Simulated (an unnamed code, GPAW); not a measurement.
# STM contrast on Sc/Cu(100), part 2 of 3

Wanted: filled- and empty-state images of Sc/Cu(100), with its work function.

GPAW 26.7.0 and the unnamed code; unnamed-code plane waves; slab in vacuum with a dipole correction, relaxation; PAW set soft_1 (the session's first sound run).

So far, upper work function (eV): step 2 (relaxation) 3.20.

## Step 3: Plane waves, PBE

The work function is the vacuum plateau of the electrostatic potential less the Fermi level; a dipole layer lets the two faces have plateaus of their own.

This step: GPAW, PAW setups; slab in vacuum (GPAW 26.7.0).

run.py reads:

```python
import json
import numpy as np
from ase import Atoms
from ase.dft.stm import STM
from gpaw import GPAW, PW

slab = Atoms(
    ['Cu', 'Cu', 'Cu', 'Cu', 'Cu', 'Cu', 'Cu', 'Cu', 'Cu', 'Cu', 'Cu', 'Cu', 'Cu', 'Cu', 'Cu', 'Cu', 'Sc', 'Sc'],
    positions=[
        [1.27633, 1.27633, 8.00000],
        [0.00000, 0.00000, 9.80500],
        [1.27633, 1.27633, 11.61000],
        [-0.00000, -0.00000, 13.24477],
        [1.27633, 3.82898, 8.00000],
        [0.00000, 2.55266, 9.80500],
        [1.27633, 3.82898, 11.61000],
        [0.00000, 2.55266, 14.13014],
        [3.82898, 1.27633, 8.00000],
        [2.55266, 0.00000, 9.80500],
        [3.82898, 1.27633, 11.61000],
        [2.55266, -0.00000, 14.13014],
        [3.82898, 3.82898, 8.00000],
        [2.55266, 2.55266, 9.80500],
        [3.82898, 3.82898, 11.61000],
        [2.55266, 2.55266, 13.24477],
        [-0.00000, -0.00000, 15.64097],
        [2.55266, 2.55266, 15.64097]],
    cell=[[5.10531, 0.0, 0.0], [0.0, 5.10531, 0.0], [0.0, 0.0, 24.586]],
    pbc=[True, True, False])

slab.calc = GPAW(mode=PW(400), xc='PBE', kpts={'size': (6, 6, 1), 'gamma': True},
                 occupations={'name': 'fermi-dirac', 'width': 0.1}, nbands='160%',
                 convergence={'density': 1e-05}, maxiter=200,
                 poissonsolver={'dipolelayer': 'xy'},
                 symmetry={'tolerance': 1e-3}, txt='slab.txt')
result = {}
energy = slab.get_potential_energy()
fermi = slab.calc.get_fermi_level()
v = slab.calc.get_electrostatic_potential().mean((0, 1)) - fermi
n = slab.calc.get_pseudo_density().mean((0, 1))
L = slab.cell[2, 2]
z = np.arange(len(v)) * L / len(v)
low, high = slab.positions[:, 2].min(), slab.positions[:, 2].max()
below, above = np.interp([low - 5.8, high + 5.8], z, v)
slopes = [np.interp(x, z, np.gradient(v, z)) for x in (low - 5.8, high + 5.8)]
eps = np.array([[slab.calc.get_eigenvalues(k, s) for k in range(len(slab.calc.get_ibz_k_points()))]
                for s in range(slab.calc.get_number_of_spins())]) - fermi
top, bottom = eps[eps < 0].max(), eps[eps > 0].min()
dipole = slab.get_dipole_moment()[2]
print(f'energy {energy:.4f} eV, Fermi level {fermi:.4f} eV, dipole {dipole:.5f} e A')
print(f'potential 5.8 A off the faces, from the Fermi level: lower {below:.4f} eV, upper {above:.4f} eV')
print(f'slope of the potential there: lower {slopes[0]:.5f}, upper {slopes[1]:.5f} eV/A')
print(f'nearest levels on the mesh: {top:.4f} and {bottom:.4f} eV')
print('magnetic moment', round(slab.get_magnetic_moment(), 3))
result.update(energy=energy, fermi=fermi, dipole=dipole, below=below, above=above, slopes=slopes, edges=[top, bottom],
              z=z.tolist(), v=v.tolist(), n=n.tolist(), positions=slab.positions.tolist(),
              forces=slab.get_forces(apply_constraint=False).tolist(), moments=slab.get_magnetic_moments().tolist())

# Images need the states of the whole zone, up to time reversal
slab.calc = slab.calc.fixed_density(symmetry={'point_group': False}, txt='states.txt', nbands='250%',
                                    convergence={'bands': 'CBM+1.8'})
stm = STM(slab)
result['stm'] = []
for bias in [-2.0, -1.0, 1.5]:
    height = high + 4.0
    current = stm.get_averaged_current(bias, height)
    x, y, h = stm.scan(bias, current)
    i, f = divmod(height / L * stm.ldos.shape[2], 1)
    I = abs((1 - f) * stm.ldos[:, :, int(i)] + f * stm.ldos[:, :, int(i) + 1])
    print(f'bias {bias} V: mean current at 4.0 A {current:.4e}, corrugation {np.ptp(h):.4f} A')
    result['stm'].append(dict(bias=bias, current=current, h=(h - high).tolist(), I=I.tolist()))
json.dump(result, open('result.json', 'w'))
```

Launch:

```bash
$ OMP_NUM_THREADS=1 OPENBLAS_NUM_THREADS=1 python run.py
```

Numbers from this step:

```
dipole along the normal                    : 0.1855 e·Å
levels nearest the Fermi level on the mesh : -0.01183, 0.01408 eV from the Fermi level
upper work function                        : 3.203 eV
lower work function                        : 4.492 eV
corrugation -2                             : 0.04921 Å
corrugation -1                             : 0.06028 Å
corrugation 1.5                            : 0.1933 Å
```

The electrostatic potential energy of an electron (without an applied field's), less the Fermi level, planar mean oscillates, so the rows of the table below give means over windows of 1 Å about each position, cut where the curve ends. Its maxima inside the range that stand out by 2 % of the span (Å: eV): 1.3: 4.49, 8.9: -1.57, 10.8: -1.67, 12.5: -1.44, 13.7: -7.17, 14.8: -2.98. Its minima: 8.0: -15.9, 9.8: -16.1, 11.6: -16.0, 13.3: -7.89, 14.0: -8.05, 15.7: -10.3.

Electrostatic potential energy of an electron (without an applied field's), less the Fermi level, planar mean against z; means over each step:

```
z (Å)  electrostatic potential energy of an electron (without an applied field's), less the Fermi level, planar mean (eV)
    0                                                                                                                4.25
    1                                                                                                                4.49
    2                                                                                                                4.49
    3                                                                                                                4.49
    4                                                                                                                4.49
    5                                                                                                                4.47
    6                                                                                                                4.21
    7                                                                                                               0.816
    8                                                                                                               -11.7
    9                                                                                                               -4.22
   10                                                                                                               -11.2
   11                                                                                                               -5.99
   12                                                                                                               -8.99
   13                                                                                                               -4.99
   14                                                                                                               -7.16
   15                                                                                                               -5.12
   16                                                                                                               -6.63
   17                                                                                                                1.08
   18                                                                                                                2.84
   19                                                                                                                3.15
   20                                                                                                                3.19
   21                                                                                                                3.20
   22                                                                                                                3.20
   23                                                                                                                3.20
   24                                                                                                                3.27
```

The pseudo valence density, planar mean oscillates, so the rows of the table below give means over windows of 1 Å about each position, cut where the curve ends. Its maxima inside the range that stand out by 2 % of the span (Å: e/Å³): 8.0: 2.12, 9.8: 2.11, 11.7: 2.05, 13.3: 1.12, 14.1: 1.17, 15.6: 0.862. Its minima: 8.8: 0.316, 10.7: 0.309, 12.5: 0.283, 13.7: 0.664, 15.0: 0.266.

Table of pseudo valence density, planar mean by z; means over each step:

```
z (Å)  pseudo valence density, planar mean (e/Å³)
    4                                      6.4e-5
    5                                      8.2e-4
    6                                      0.0105
    7                                       0.169
    8                                        1.34
    9                                       0.514
   10                                        1.27
   11                                       0.704
   12                                        1.04
   13                                       0.712
   14                                       0.867
   15                                       0.430
   16                                       0.488
   17                                      0.0379
   18                                     0.00665
   19                                     0.00111
   20                                      1.7e-4
```

Tip height over the top atom over a1 and a2. Sample bias -2 V, constant current at the mean current 4.0 Å over the top atom.

Values in Å, 12 rows by 16 columns, each cell a mean:
```
3.977 3.977 3.983 3.992 4.003 4.010 4.017 4.021 4.022 4.020 4.015 4.008 3.998 3.990 3.980 3.977
3.984 3.984 3.988 3.994 4.002 4.007 4.013 4.014 4.014 4.014 4.011 4.006 3.999 3.993 3.986 3.984
3.996 3.998 3.998 3.999 4.000 4.002 4.003 4.003 4.003 4.004 4.003 4.001 4.000 3.998 3.998 3.997
4.009 4.009 4.007 4.004 3.999 3.995 3.992 3.991 3.990 3.991 3.993 3.996 4.001 4.005 4.008 4.009
4.018 4.018 4.014 4.008 3.999 3.991 3.982 3.979 3.979 3.979 3.984 3.993 4.003 4.009 4.016 4.018
4.024 4.021 4.015 4.008 3.998 3.989 3.980 3.976 3.976 3.977 3.983 3.991 4.002 4.010 4.017 4.022
4.022 4.020 4.015 4.008 3.998 3.990 3.980 3.977 3.977 3.977 3.983 3.992 4.003 4.010 4.017 4.021
4.014 4.014 4.011 4.006 3.999 3.992 3.986 3.984 3.984 3.984 3.988 3.994 4.002 4.007 4.013 4.014
4.003 4.004 4.003 4.001 4.000 3.998 3.998 3.997 3.996 3.998 3.998 3.999 4.000 4.002 4.003 4.003
3.990 3.991 3.993 3.996 4.001 4.005 4.008 4.009 4.009 4.009 4.007 4.004 3.999 3.995 3.992 3.991
3.979 3.979 3.985 3.993 4.003 4.009 4.016 4.018 4.018 4.018 4.014 4.008 3.999 3.991 3.982 3.979
3.976 3.977 3.983 3.991 4.002 4.010 4.017 4.022 4.024 4.021 4.015 4.008 3.997 3.989 3.980 3.976
```
Columns: a1 from 0 to 0.958; rows upwards: a2 from 0 to 0.958.

Local density of states summed over the bias window over a1 and a2. Sample bias -2 V, constant height 4.0 Å over the top atom.

Ten even steps from '0' (1.13 × 1e-4 arbitrary) to '9' (1.26 × 1e-4 arbitrary):
```
000023457789998775432000
000023456788888765432000
000123456777777765432100
222233456667676665433222
333334445555555554443333
444444444444444444444444
555554443333333334445555
676665433222222233456667
777765432100000123456777
888765432000000023456788
998775432000000023457789
998765432000000023456789
998775432000000023457789
888765432000000023456788
777765432100000123456777
676665433222222233456667
555554443333333334445555
444444444444444444444444
333334445555555554443333
222233456667676665433222
000123456777777765432100
000023456788888765432000
000023457789998775432000
000023456789998765432000
```
Columns: a1 from 0 to 0.958; rows upwards: a2 from 0 to 0.958.

Tip height over the top atom over a1 and a2. Sample bias -1 V, constant current at the mean current 4.0 Å over the top atom.

Ten even steps from '_' (3.969 Å) to '@' (4.029 Å):
```
______..::--++**##%%%%@@@@@@%%%%##**++--::..____
______..::==++**##%%%%%%@@%%%%%%##**++==::..____
......::--==++**####%%%%%%%%%%####**++==--::....
::::::--====++++**##############**++++====--::::
----========++++++**************++++++========--
==++++++++++++++++++++++==++++++++++++++++++++++
********++++++========------========++++++******
########**++++====--::::::::::--====++++**######
%%%%%%####**++==--::..........::--==++**####%%%%
@@%%%%%%##**++==::..__________..::==++**##%%%%%%
@@@@%%%%##**++--::..__________..::--++**##%%%%@@
@@@@@@%%##**==--::..__________..::--==**##%%@@@@
@@@@%%%%##**++--::..__________..::--++**##%%%%@@
@@%%%%%%##**++==::..__________..::==++**##%%%%%%
%%%%%%####**++==--::..........::--==++**####%%%%
########**++++====--::::::::::--====++++**######
********++++++========------========++++++******
==++++++++++++++++++++++==++++++++++++++++++++++
----========++++++**************++++++========--
::::::--====++++**##############**++++====--::::
......::--==++**####%%%%%%%%%%####**++==--::....
______..::==++**##%%%%%%@@%%%%%%##**++==::..____
______..::--++**##%%%%@@@@@@%%%%##**++--::..____
______..::--==**##%%@@@@@@@@@@%%##**==--::..____
```
Columns: a1 from 0 to 0.958; rows upwards: a2 from 0 to 0.958.

Local density of states summed over the bias window over a1 and a2. Sample bias -1 V, constant height 4.0 Å over the top atom.

Ten even steps from '0' (0.98 × 1e-4 arbitrary) to '9' (1.11 × 1e-4 arbitrary):
```
000123457889998875432100
000123457788888775432100
111123456778887765432111
222234456677777665443222
333344455555555555444333
444444444444444444444444
555555444333333344455555
777665443222222234456677
887765432111111123456778
888775432100000123457788
998875432100000123457889
998875432100000123457889
998875432100000123457889
888775432100000123457788
887765432111111123456778
777665443222222234456677
555555444333333344455555
444444444444444444444444
333344455555555555444333
222234456677777665443222
111123456778887765432111
000123457788888775432100
000123457889998875432100
000123457889998875432100
```
Columns: a1 from 0 to 0.958; rows upwards: a2 from 0 to 0.958.

Tip height over the top atom over a1 and a2. Sample bias 1.5 V, constant current at the mean current 4.0 Å over the top atom.

Ten even steps from '0' (3.89 Å) to '9' (4.08 Å):
```
999876543200000234567899
999876543210001234567899
888776554322122345567788
777766554433333445566777
666666555544444555566666
555555555555555555555555
444555566666666666555544
333445566777777766554433
122345567788888776554322
001234567899999876543210
000234567899999876543200
000134567899999876543100
000234567899999876543200
001234567899999876543210
122345567788888776554322
333445566777777766554433
444555566666666666555544
555555555555555555555555
666666555544444555566666
777766554433333445566777
888776554322122345567788
999876543210001234567899
999876543200000234567899
999876543100000134567899
```
Columns: a1 from 0 to 0.958; rows upwards: a2 from 0 to 0.958.

Local density of states summed over the bias window over a1 and a2. Sample bias 1.5 V, constant height 4.0 Å over the top atom.

Values in units of 1e-4 arbitrary, 12 rows by 16 columns, each cell a mean:
```
6.6 6.6 6.4 6.1 5.8 5.5 5.2 5.0 5.0 5.1 5.3 5.5 5.9 6.2 6.5 6.6
6.4 6.3 6.2 6.0 5.8 5.6 5.4 5.3 5.3 5.3 5.5 5.7 5.9 6.1 6.3 6.3
5.9 5.9 5.9 5.9 5.9 5.8 5.8 5.7 5.7 5.7 5.8 5.8 5.9 5.9 5.9 5.9
5.5 5.5 5.6 5.7 5.9 6.0 6.1 6.2 6.2 6.1 6.1 6.0 5.8 5.7 5.6 5.5
5.1 5.2 5.4 5.6 5.9 6.1 6.4 6.5 6.5 6.5 6.3 6.1 5.8 5.5 5.3 5.2
4.9 5.0 5.2 5.5 5.9 6.2 6.5 6.7 6.7 6.6 6.4 6.1 5.7 5.4 5.1 5.0
5.0 5.1 5.3 5.5 5.9 6.2 6.5 6.6 6.6 6.6 6.4 6.1 5.8 5.5 5.2 5.0
5.3 5.3 5.5 5.7 5.9 6.1 6.3 6.3 6.4 6.3 6.2 6.0 5.8 5.6 5.4 5.3
5.7 5.7 5.8 5.8 5.9 5.9 5.9 5.9 5.9 5.9 5.9 5.9 5.9 5.8 5.8 5.7
6.2 6.1 6.1 6.0 5.8 5.7 5.6 5.5 5.5 5.5 5.6 5.7 5.9 6.0 6.1 6.2
6.5 6.5 6.3 6.1 5.8 5.5 5.3 5.2 5.1 5.2 5.4 5.6 5.9 6.1 6.4 6.5
6.7 6.6 6.4 6.1 5.7 5.4 5.1 5.0 4.9 5.0 5.2 5.5 5.9 6.2 6.5 6.7
```
Columns: a1 from 0 to 0.958; rows upwards: a2 from 0 to 0.958.

Force by atom:

| atom | x (eV/Å) | y (eV/Å) | z (eV/Å) | size |
| --- | --- | --- | --- | --- |
| Cu1 | 0.000 | 0.000 | 0.054 | 0.054 |
| Cu2 | 0.000 | 0.000 | -0.160 | 0.160 |
| Cu3 | 0.000 | 0.000 | 0.056 | 0.056 |
| Cu4 | 0.000 | 0.000 | 0.030 | 0.030 |
| Cu5 | 0.000 | 0.000 | 0.054 | 0.054 |
| Cu6 | 0.000 | 0.000 | -0.169 | 0.169 |
| Cu7 | 0.000 | 0.000 | 0.056 | 0.056 |
| Cu8 | 0.000 | 0.000 | 0.033 | 0.033 |
| Cu9 | 0.000 | 0.000 | 0.054 | 0.054 |
| Cu10 | 0.000 | 0.000 | -0.169 | 0.169 |
| Cu11 | 0.000 | 0.000 | 0.056 | 0.056 |
| Cu12 | 0.000 | 0.000 | 0.033 | 0.033 |
| Cu13 | 0.000 | 0.000 | 0.054 | 0.054 |
| Cu14 | 0.000 | 0.000 | -0.160 | 0.160 |
| Cu15 | 0.000 | 0.000 | 0.056 | 0.056 |
| Cu16 | 0.000 | 0.000 | 0.030 | 0.030 |
| Sc17 | 0.000 | 0.000 | 0.042 | 0.042 |
| Sc18 | 0.000 | 0.000 | 0.042 | 0.042 |

The potential is flat to 0.001 eV/Å where it is read, so the vacuum is wide enough. The geometry is the other program's minimum; here the largest force on a free atom is 0.042 eV/Å.

(Continued in part 3 of 3.)

[Logs are printed without paths, hosts, clocks, repeated set-up lines and the standing remarks that a program may print on its own settings, such as how far it seeks lower states.]

[Hosts, paths, dates, database ids (printed as entryN), source tags and the programs' standing remarks are cut or masked in the printed files.]
